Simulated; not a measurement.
**CaMg2SbAs (built on the sites of a database entry of CaMg2As2): the cell at rest**

The structure is trigonal, space group P3m1 (No. 156). Conventional cell: a = 4.489 Å, b = 4.489 Å, c = 7.248 Å, α = 90.00°, β = 90.00°, γ = 120.00°. Ca has 3 As at 3.10 Å and 3 Sb at 3.17 Å nearest. Mg has 3 As at 2.71 Å and 1 Sb at 2.93 Å nearest. Nearest to Mg lie 1 As at 2.70 Å and 3 Sb at 2.78 Å. Nearest to Sb lie 4 Mg at 2.78 to 2.93 Å and 3 Ca at 3.17 Å. Nearest to As lie 4 Mg at 2.70 to 2.71 Å and 3 Ca at 3.10 Å. Farther neighbours are not listed.

```xyz
5
Lattice="4.4886 0.0000 0.0000 -2.2443 3.8872 0.0000 0.0000 0.0000 7.2480" Properties=species:S:1:pos:R:3 pbc="T T T"
Ca    0.0000    0.0000   -0.0967
Mg    0.0000    2.5915    4.6615
Mg    2.2443    1.2957    2.7466
Sb    0.0000    2.5915    1.7341
As    2.2443    1.2957    5.4503
```

* method: DFT PBEsol, scalar-relativistic, plane waves, PAW
* program: unnamed code
* settings of one run: cutoff 420 eV, 6×6×4 k-mesh, fixed occupations
* cost: 4 runs, 17 s in all on 8 threads of INTEL XEON PLATINUM 8581C at 2.30GHz (Emerald Rapids), shared host (the runs of this entry)
* notes: The structure was built from a prototype and need not be the compound’s stable phase. Spin-orbit coupling is left out, which can matter for the heavy elements here. The starting cell was built on a prototype and not taken from a measurement, so the phase need not exist.
* space group after relaxation (within 0.01 Å): P3m1
* lattice constant a: 4.489 Å
* lattice constant b: 4.489 Å
* lattice constant c: 7.248 Å
* volume per atom: 25.3 Å³
* gap on the k-mesh: 0.935 eV

The largest force component left is 0.078 meV/Å and the pressure is 0.000 GPa, within the tolerances set. The cell now holds 25.29 Å³/atom. The relaxation keeps the symmetry of its start, so it says nothing on stability against lower symmetry.

[Logs are printed without paths, hosts, clocks, repeated set-up lines and the standing remarks that a program may print on its own settings, such as how far it seeks lower states.]

[Hosts, paths, dates, database ids (printed as entryN), source tags and the programs' standing remarks are cut or masked in the printed files.]
